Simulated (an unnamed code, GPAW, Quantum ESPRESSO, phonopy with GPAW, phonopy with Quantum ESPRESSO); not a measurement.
**Sr3W (Fm-3m): modes at Γ in several programs**

Wanted: relaxed cell and Γ modes of Sr3W (Fm-3m), from more than one program.

Main program and level: unnamed code; DFT PBEsol, scalar-relativistic, plane waves, PAW (first level).

The structure was built from a prototype and need not be the compound's stable phase.

**1. The starting structure**

It takes space group Fm-3m (No. 225, cubic). Conventional cell: a = 8.855 Å, b = 8.855 Å, c = 8.855 Å, α = 90.00°, β = 90.00°, γ = 90.00°. Nearest to W lie 8 Sr at 3.83 Å. Nearest to Sr lie 8 Sr at 3.83 Å. Nearest to Sr lie 4 W at 3.83 Å and 4 Sr at 3.83 Å. Farther neighbours are not listed.

Coordinates:

```cif
data_structure
_symmetry_space_group_name_H-M 'P 1'
_symmetry_Int_Tables_number 1
_cell_length_a 6.2613
_cell_length_b 6.2613
_cell_length_c 6.2613
_cell_angle_alpha 60.000
_cell_angle_beta 60.000
_cell_angle_gamma 60.000
_cell_volume 173.57
loop_
_atom_site_label
_atom_site_type_symbol
_atom_site_fract_x
_atom_site_fract_y
_atom_site_fract_z
_atom_site_occupancy
W1 W 0.00000 0.00000 0.00000 1
Sr2 Sr 0.50000 0.50000 0.50000 1
Sr3 Sr 0.75000 0.75000 0.75000 1
Sr4 Sr 0.25000 0.25000 0.25000 1
```

**2. A probe with smearing**

A cheap run with smearing and empty bands tells whether the crystal has a gap, which sets the smearing width and the k meshes later on.

input.yaml reads:

```yaml
crystal:
  lattice:
    - [-4.42737751, 0.0, 4.42737751]
    - [0.0, 4.42737751, 4.42737751]
    - [-4.42737751, 4.42737751, 0.0]
  atoms:
    - { symbol: W, position: [0.0, 0.0, 0.0] }
    - { symbol: Sr, position: [0.5, 0.5, 0.5] }
    - { symbol: Sr, position: [0.75, 0.75, 0.75] }
    - { symbol: Sr, position: [0.25, 0.25, 0.25] }
kpoints:
  mp_grid: { grid: [4, 4, 4] }
hamiltonian:
  xc: pbesol
scf:
  occupations: { method: gaussian, width: 0.1 }
output:
  forces: true
  stress: true
  eigenvalues: true
```

On the command line:

```
> dft run input.yaml --threads 2 --pin off --max-ram 5120MiB --backend cpu --events-out ev --progress --plain --runs-dir out
```

Numbers of over 12 decimals in the logs are rounded to 6 here.

The program printed:

```text
Engine: dft, aarch64-unknown-linux-gnu
Pseudopotentials: kind: paw
Pseudopotential: W, paw, valence charge 14, recommended cutoff 420 eV (normal), W.paw
Pseudopotential: Sr, paw, valence charge 10, recommended cutoff 420 eV (normal), Sr.paw
Functional definition: PBEsol
  exchange = pbesol_x
  correlation = pbesol_c
Crystal: 4 atoms, lattice volume = 173.568 Å³
Basis set: ecut = 420 eV, 3383 PW (Γ), exchange–correlation on 90×90×90 points (8 copies of the dense FFT grid, shifted against one another)
Bands: 27, of which v1, the nominal top of the filled ones, is band 22 counted from 1 (21 counted from 0)
Symmetry: 48 space group operations
Space group: Fm-3m (ITA 225), of the structure as read, at distance tolerance 5.6e-5 Å
k-points: 8 of 64
Non-local potential: W, projectors of the file, l = 0: 3, l = 1: 2, l = 2: 2, l = 3: 1
Non-local potential: Sr, projectors of the file, l = 0: 3, l = 1: 2, l = 2: 2
[...]
Σ components = -20727.399920   (vs F -20727.399920, Δ=0.00e0)
--- Forces (eV/Å), atoms counted from 1 ---
  atom   1  W      0.00000000     0.00000000     0.00000000
  atom   2  Sr     0.00000000     0.00000000    -0.00000000
  atom   3  Sr     0.00000000    -0.00000000     0.00000000
  atom   4  Sr    -0.00000000     0.00000000     0.00000000
  max |Σ_I F_I| component: 1.85e-17 eV/Å
--- Stress (GPa, compression-positive) ---
       -5.050343       0.000000      -0.000000
        0.000000      -5.050343       0.000000
        0.000000       0.000000      -5.050343
  P = ⅓ Tr σ = -5.0503 GPa (-50.503 kbar)
--- Band table (eV; the first three rows and the last of 8) ---
  k-point 0: bands = [... 18 lower, 5.7058, 6.1195, 6.1195, 6.1195, 6.8756, 6.8756, 6.8756, 8.3001, ... 1 higher]
  k-point 1: bands = [... 18 lower, 5.8695, 5.8695, 6.0005, 6.1863, 6.1863, 6.8073, 6.8073, 8.0895, ... 1 higher]
  k-point 2: bands = [... 18 lower, 6.0086, 6.0470, 6.0470, 6.3544, 6.3544, 6.6444, 6.6444, 7.3822, ... 1 higher]
  k-point 7: bands = [... 18 lower, 5.1193, 5.1193, 6.2920, 6.4144, 6.5650, 6.5650, 6.7802, 7.8366, ... 1 higher]
[key lines of the parts left out:]
SCF converged after 7 iterations
Free energy (F): -20727.399920 eV
Fermi energy:    6.360825 eV
```

The job ended after 1.3 s (2 threads of Arm Neoverse V1, shared host; peak memory 0.4 GiB).

Worked out from the results:

```yaml
pressure: -5.050 GPa
volume_per_atom: 43.39 Å³
gap_on_the_k_mesh: 0 eV
```

No gap opens on this mesh, so smearing is kept; the start stands at -5.1 GPa.

**3. Relaxing the cell and atoms**

Harmonic phonons need atoms free of forces, and the cell at zero pressure is wanted, so the reference level first brings cell and atoms to rest.

Edit input.yaml of step 2 so:

```diff
@@ -11,3 +11,3 @@
 kpoints:
-  mp_grid: { grid: [4, 4, 4] }
+  mp_grid: { grid: [8, 8, 8] }
 hamiltonian:
@@ -20 +20,10 @@
   eigenvalues: true
+  write_density: true
+  write_potential: true
+  elf: true
+  volumetric_format: npy
+relax:
+  adjacent_minimum: "off"
+  f_tol: 0.005
+  max_steps: 80
+  cell: { stress_tol: 0.05 }
```

The program printed:

```text
[...]
Crystal: 4 atoms, lattice volume = 173.568 Å³
Basis set: ecut = 420 eV, 3383 PW (Γ), exchange–correlation on 90×90×90 points (8 copies of the dense FFT grid, shifted against one another)
Bands: 27, of which v1, the nominal top of the filled ones, is band 22 counted from 1 (21 counted from 0)
Symmetry: 48 space group operations
[...]
k-points: 29 of 512
[...]
SCF iter   1: F=—  HF=-20727.386899 eV  |F-HF|=—  |Δ(HF+E_count)|=         —  Δρ=4.50e-3  dr2=2.72e-2  ethr=1.77e-3  ⟨swp⟩=7.2  Hψ=4364  notcnv=0
[...]
SCF iter   7: F=-20727.389001 eV  HF=-20727.389001 eV  |F-HF|=1.22e-8  |Δ(HF+E_count)|=   4.37e-7  Δρ=2.56e-6  dr2=1.74e-8  ethr=2.27e-10  ⟨swp⟩=11.4  Hψ=6904  notcnv=0
SCF 1 converged in 7 iterations: F = -20727.389001 eV  dr2 = 1.74e-8
[...]
relax step   1: F+E_penalty+E_count = -20727.38900090 eV  Δ(F+E_penalty+E_count) = +0.000e0 eV  max|allowed force component| = 1.966e-17 eV/Å  Δτ_max = 0.0000 Å  P = -5.054 GPa  Ω = 173.568 Å³  (7 SCF iters, dr2 threshold 1.00e-7 eV, accepted)
[...]
relax step   2: F+E_penalty+E_count = -20728.05427562 eV  Δ(F+E_penalty+E_count) = -6.653e-1 eV  max|allowed force component| = 1.203e-16 eV/Å  Δτ_max = 0.0000 Å  P = -3.369 GPa  Ω = 149.038 Å³  energy of the carried Pulay correction = +7.860e-4 eV  (7 SCF iters, dr2 threshold 4.00e-7 eV, accepted)
[...]
relax step   4: F+E_penalty+E_count = -20728.31126910 eV  Δ(F+E_penalty+E_count) = +8.938e-4 eV  max|allowed force component| = 9.021e-17 eV/Å  Δτ_max = 0.0000 Å  P = -0.015 GPa  Ω = 127.262 Å³  stress off target by 1.47e-2 GPa  SCF on the basis re-selected at this cell (its energy is not comparable with the rows above)  (6 SCF iters)
basis re-selected at this cell: Δ(F+E_penalty+E_count) = +8.938e-4 eV, ΔP = -0.005 GPa vs the last step (what re-selecting the basis moved, of the pressure what is left beyond the Pulay correction that the steps carried, after the strain that the cell walked since its last selection, with what the two solves' SCF thresholds leave and, on support functions, any second-order correction that the steps lacked; it is no measure of the basis error at this ecutwfc). The dense FFT grid was sized anew with the basis: this SCF ran on 40×40×40 points, the steps before it on 45×45×45, so part of this shift can come from that change (see relax.cell in the input reference). [rest of the remark cut]
SCF converged after 6 iterations
Free energy (F): -20728.311269 eV
[...]
Internal energy: -20728.242390 eV  (E = F + TS)
E sigma→0 (E₀):  -20728.276830 eV
Entropy (-TS):   -0.068879 eV (-17.220 meV/atom)
Fermi energy:    9.369580 eV
[...]
--- Stress (GPa, compression-positive) ---
       -0.014710      -0.000000       0.000000
       -0.000000      -0.014710       0.000000
        0.000000       0.000000      -0.014710
  P = ⅓ Tr σ = -0.0147 GPa (-0.147 kbar)
--- Band table (eV; the first three rows and the last of 29) ---
  k-point 0: bands = [... 18 lower, 8.1677, 9.2308, 9.2308, 9.2308, 9.9550, 9.9550, 9.9550, 11.8544, ... 1 higher]
  k-point 1: bands = [... 18 lower, 8.2583, 9.1122, 9.2309, 9.2309, 9.6314, 9.9336, 9.9336, 11.7552, ... 1 higher]
  k-point 2: bands = [... 18 lower, 8.5066, 8.9157, 8.9354, 9.2453, 9.2453, 9.8605, 9.8605, 11.4605, ... 1 higher]
  k-point 28: bands = [... 18 lower, 8.0913, 8.1356, 9.3032, 9.4372, 9.7981, 9.7981, 10.0037, 11.1024, ... 1 higher]
--- Relaxed structure (3 steps of the walk, 3 accepted, 1 SCFs on fresh bases) ---
  F+E_penalty+E_count = -20728.31126910 eV   max|allowed force component| = 9.021e-17 eV/Å   (the final SCF, on the basis selected at the relaxed cell)
  cell:  # Å, volume = 127.2618 Å³
    - [-3.992296, 0, 3.992296]
    - [0, 3.992296, 3.992296]
    - [-3.992296, 3.992296, 0]
  atoms:
    - { symbol: W, position: [0, 0, 0] }
    - { symbol: Sr, position: [0.5, 0.5, 0.5] }
    - { symbol: Sr, position: [0.75, 0.75, 0.75] }
    - { symbol: Sr, position: [0.25, 0.25, 0.25] }
```

Wall time 17 s (2 threads); peak memory 0.51 GiB; 33 s of CPU time.

Relaxation path:

```
step  energy less that of the first step (eV)  largest force component (eV/Å)  pressure (GPa)  volume (Å³)
   1                                   0.0000                          0.0000           -5.05       173.57
   2                                  -0.6653                          0.0000           -3.37       149.04
   3                                  -0.9232                          0.0000           -0.01       127.26
  4*                                  -0.9223                          0.0000           -0.01       127.26
```

Relaxation steps marked * repeat the geometry before them on a plane-wave basis chosen anew for their cell, so energy and pressure can jump there.

The run keeps the 48 symmetry operations that it works with, so distortions that break them were not tested.

```csv
"conventional cell, symmetrised",before,after,change
a (Å),8.855,7.985,-9.8 %
b (Å),8.855,7.985,-9.8 %
c (Å),8.855,7.985,-9.8 %
volume (Å³/atom),43.39,31.82,-26.7 %
```

Final coordinates:

```cif
data_structure
_symmetry_space_group_name_H-M 'P 1'
_symmetry_Int_Tables_number 1
_cell_length_a 5.6460
_cell_length_b 5.6460
_cell_length_c 5.6460
_cell_angle_alpha 60.000
_cell_angle_beta 60.000
_cell_angle_gamma 60.000
_cell_volume 127.26
loop_
_atom_site_label
_atom_site_type_symbol
_atom_site_fract_x
_atom_site_fract_y
_atom_site_fract_z
_atom_site_occupancy
W1 W 0.00000 0.00000 0.00000 1
Sr2 Sr 0.50000 0.50000 0.50000 1
Sr3 Sr 0.75000 0.75000 0.75000 1
Sr4 Sr 0.25000 0.25000 0.25000 1
```

Worked out from the results:

* pressure: -0.01471 GPa
* volume per atom: 31.82 Å³

**4. Relaxation**

The search is taken up again from its last cell.

Edit input.yaml of step 3 so:

```diff
@@ -2,5 +2,5 @@
   lattice:
-    - [-4.42737751, 0.0, 4.42737751]
-    - [0.0, 4.42737751, 4.42737751]
-    - [-4.42737751, 4.42737751, 0.0]
+    - [-3.9922960105, 0.0, 3.9922960105]
+    - [0.0, 3.9922960105, 3.9922960105]
+    - [-3.9922960105, 3.9922960105, 0.0]
   atoms:
```

The program printed:

```text
[...]
Crystal: 4 atoms, lattice volume = 127.262 Å³
Basis set: ecut = 420 eV, 2445 PW (Γ), exchange–correlation on 80×80×80 points (8 copies of the dense FFT grid, shifted against one another)
Bands: 27, of which v1, the nominal top of the filled ones, is band 22 counted from 1 (21 counted from 0)
Symmetry: 48 space group operations
[...]
k-points: 29 of 512
[...]
SCF iter   1: F=—  HF=-20728.314474 eV  |F-HF|=—  |Δ(HF+E_count)|=         —  Δρ=5.92e-3  dr2=2.39e-2  ethr=1.77e-3  ⟨swp⟩=6.9  Hψ=4417  notcnv=0
[...]
SCF iter   7: F=-20728.311269 eV  HF=-20728.311269 eV  |F-HF|=4.97e-9  |Δ(HF+E_count)|=   7.73e-9  Δρ=2.10e-6  dr2=1.05e-8  ethr=2.27e-10  ⟨swp⟩=13.1  Hψ=6311  notcnv=0
SCF 1 converged in 7 iterations: F = -20728.311269 eV  dr2 = 1.05e-8
[...]
relax step   1: F+E_penalty+E_count = -20728.31126910 eV  Δ(F+E_penalty+E_count) = +0.000e0 eV  max|allowed force component| = 2.429e-17 eV/Å  Δτ_max = 0.0000 Å  P = -0.015 GPa  Ω = 127.262 Å³  (7 SCF iters, dr2 threshold 1.00e-7 eV, accepted)
[...]
eigensolver tolerance schedule: the retry pair's looser diagonalisation over-reported the residual by 23657.31 of it (diagonalisation noise at an unbounded share of the residual, at the tolerance the schedule requests for it); recorded, not acted on — ethr = c·dr2/N_el stays at c = 1.0e-1
[...]
SCF 2 converged in 9 iterations: F = -20728.311269 eV  dr2 = 2.22e-14
relax step   2: F+E_penalty+E_count = -20728.31126910 eV  Δ(F+E_penalty+E_count) = -5.170e-9 eV  max|allowed force component| = 3.701e-17 eV/Å  Δτ_max = 0.0000 Å  P = -0.015 GPa  Ω = 127.262 Å³  stress off target by 1.47e-2 GPa  SCF on the basis re-selected at this cell (its energy is not comparable with the rows above)  (9 SCF iters)
basis re-selected at this cell: Δ(F+E_penalty+E_count) = -5.170e-9 eV, ΔP = +0.000 GPa vs the last step (what re-selecting the basis moved, of the pressure what is left beyond the Pulay correction that the steps carried, after the strain that the cell walked since its last selection, with what the two solves' SCF thresholds leave and, on support functions, any second-order correction that the steps lacked; it is no m [...]
SCF converged after 9 iterations
Free energy (F): -20728.311269 eV
[...]
Internal energy: -20728.242390 eV  (E = F + TS)
E sigma→0 (E₀):  -20728.276830 eV
Entropy (-TS):   -0.068879 eV (-17.220 meV/atom)
Fermi energy:    9.369579 eV
[...]
--- Stress (GPa, compression-positive) ---
       -0.014713      -0.000000      -0.000000
        0.000000      -0.014713       0.000000
       -0.000000      -0.000000      -0.014713
  P = ⅓ Tr σ = -0.0147 GPa (-0.147 kbar)
--- Band table (eV; the first three rows and the last of 29) ---
  k-point 0: bands = [... 18 lower, 8.1677, 9.2308, 9.2308, 9.2308, 9.9550, 9.9550, 9.9550, 11.8544, ... 1 higher]
  k-point 1: bands = [... 18 lower, 8.2583, 9.1122, 9.2309, 9.2309, 9.6314, 9.9336, 9.9336, 11.7552, ... 1 higher]
  k-point 2: bands = [... 18 lower, 8.5066, 8.9157, 8.9354, 9.2453, 9.2453, 9.8605, 9.8605, 11.4605, ... 1 higher]
  k-point 28: bands = [... 18 lower, 8.0913, 8.1356, 9.3032, 9.4372, 9.7981, 9.7981, 10.0037, 11.1024, ... 1 higher]
--- Relaxed structure (1 steps of the walk, 1 accepted, 1 SCFs on fresh bases) ---
[...]
cell:  # Å, volume = 127.2618 Å³
    - [-3.9922960105, 0.0, 3.9922960105]
    - [0.0, 3.9922960105, 3.9922960105]
    - [-3.9922960105, 3.9922960105, 0.0]
  atoms:
    - { symbol: W, position: [0.0, 0.0, 0.0] }
    - { symbol: Sr, position: [0.5, 0.5, 0.5] }
    - { symbol: Sr, position: [0.75, 0.75, 0.75] }
    - { symbol: Sr, position: [0.25, 0.25, 0.25] }
```

Elapsed: 7.5 s, on 2 threads; peak memory 0.43 GiB.

Little changed from the start: no atom moved by 0.005 Å and no cell edge by 0.1 %.

**5. Tight relaxation**

Linear response wants forces and stress near zero, so the relaxation is tightened. Mesh or smearing change with it, which can move the cell a little.

input.yaml, the sections that differ from step 4:

```yaml
scf:
  occupations: { method: methfessel_paxton, width: 0.15 }
output:
  forces: true
  stress: true
  eigenvalues: true
relax:
  adjacent_minimum: "off"
  f_tol: 0.001
  max_steps: 60
  cell: { stress_tol: 0.01 }
# crystal, kpoints, hamiltonian: as in step 4
```

The program printed:

```text
[...]
Crystal: 4 atoms, lattice volume = 127.262 Å³
Basis set: ecut = 420 eV, 2445 PW (Γ), exchange–correlation on 80×80×80 points (8 copies of the dense FFT grid, shifted against one another)
Bands: 27, of which v1, the nominal top of the filled ones, is band 22 counted from 1 (21 counted from 0)
Symmetry: 48 space group operations
[...]
k-points: 29 of 512
[...]
SCF iter   1: F=—  HF=-20728.288322 eV  |F-HF|=—  |Δ(HF+E_count)|=         —  Δρ=6.25e-3  dr2=2.65e-2  ethr=1.77e-3  ⟨swp⟩=6.7  Hψ=4322  notcnv=0
[...]
SCF iter   7: F=-20728.284632 eV  HF=-20728.284632 eV  |F-HF|=4.25e-9  |Δ(HF+E_count)|=   6.60e-9  S|Δr|=    0.00e0  Δρ=2.10e-6  dr2=9.83e-9  ethr=2.27e-10  ⟨swp⟩=8.1  Hψ=3915  notcnv=0
SCF 1 converged in 7 iterations: F = -20728.284632 eV  dr2 = 9.83e-9
[...]
relax step   1: F+E_penalty+E_count = -20728.28463230 eV  Δ(F+E_penalty+E_count) = +0.000e0 eV  max|allowed force component| = 3.238e-17 eV/Å  Δτ_max = 0.0000 Å  P = -0.029 GPa  Ω = 127.262 Å³  (7 SCF iters, dr2 threshold 1.00e-7 eV, accepted)
[...]
relax step   2: F+E_penalty+E_count = -20728.28464801 eV  Δ(F+E_penalty+E_count) = -1.571e-5 eV  max|allowed force component| = 1.573e-16 eV/Å  Δτ_max = 0.0000 Å  P = -0.008 GPa  Ω = 127.163 Å³  energy of the carried Pulay correction = +4.215e-6 eV  (4 SCF iters, dr2 threshold 2.16e-9 eV, accepted)
[...]
relax step   3: F+E_penalty+E_count = -20728.28464770 eV  Δ(F+E_penalty+E_count) = +3.047e-7 eV  max|allowed force component| = 1.434e-16 eV/Å  Δτ_max = 0.0000 Å  P = -0.008 GPa  Ω = 127.163 Å³  stress off target by 7.82e-3 GPa  SCF on the basis re-selected at this cell (its energy is not comparable with the rows above)  (6 SCF iters)
[...]
SCF converged after 6 iterations
Stability not checked: this state was not tested for a lower state beside it, because cold or Methfessel-Paxton smearing, or corrected tetrahedra, fill the levels in a way that the test cannot read (fill_not_monotonic; see scf.lower_state_search)
Free energy (F): -20728.284648 eV
[...]
Internal energy: -20728.255595 eV  (E = F + TS)
E sigma→0 (E₀):  -20728.277385 eV
Entropy (-TS):   -0.029053 eV (-7.263 meV/atom)
Fermi energy:    9.376812 eV
[...]
--- Stress (GPa, compression-positive) ---
       -0.007823      -0.000000       0.000000
       -0.000000      -0.007823       0.000000
        0.000000       0.000000      -0.007823
  P = ⅓ Tr σ = -0.0078 GPa (-0.078 kbar)
--- Band table (eV; the first three rows and the last of 29) ---
  k-point 0: bands = [... 18 lower, 8.1754, 9.2404, 9.2404, 9.2404, 9.9638, 9.9638, 9.9638, 11.8651, ... 1 higher]
  k-point 1: bands = [... 18 lower, 8.2661, 9.1214, 9.2404, 9.2404, 9.6408, 9.9426, 9.9426, 11.7659, ... 1 higher]
  k-point 2: bands = [... 18 lower, 8.5149, 8.9243, 8.9453, 9.2545, 9.2545, 9.8697, 9.8697, 11.4706, ... 1 higher]
  k-point 28: bands = [... 18 lower, 8.0998, 8.1452, 9.3134, 9.4462, 9.8077, 9.8077, 10.0140, 11.1117, ... 1 higher]
--- Relaxed structure (2 steps of the walk, 2 accepted, 1 SCFs on fresh bases) ---
[...]
cell:  # Å, volume = 127.1628 Å³
    - [-3.991260, 0, 3.991260]
    - [0, 3.991260, 3.991260]
    - [-3.991260, 3.991260, 0]
  atoms:
    - { symbol: W, position: [0, 0, 0] }
    - { symbol: Sr, position: [0.500000, 0.500000, 0.500000] }
    - { symbol: Sr, position: [0.75, 0.75, 0.75] }
    - { symbol: Sr, position: [0.250000, 0.250000, 0.250000] }
```

Elapsed: 9.1 s, on 2 threads; peak memory 0.43 GiB; 18 s of CPU time.

Little changed from the start: no atom moved by 0.005 Å and no cell edge by 0.1 %.

Numbers from this step:

```
pressure        : -0.007823 GPa
volume per atom : 31.79 Å³
```

The pressure is down to 0.008 GPa, small enough for phonons.

(Continued in part 2 of 2.)

[Host names and launcher messages were left out of these logs when they were recorded.]

[Logs are printed without paths, hosts, clocks, repeated set-up lines and the standing remarks that a program may print on its own settings, such as how far it seeks lower states.]

[Hosts, paths, dates, database ids (printed as entryN), source tags and the programs' standing remarks are cut or masked in the printed files.]

[This study's Quantum ESPRESSO runs used version 7.5.]
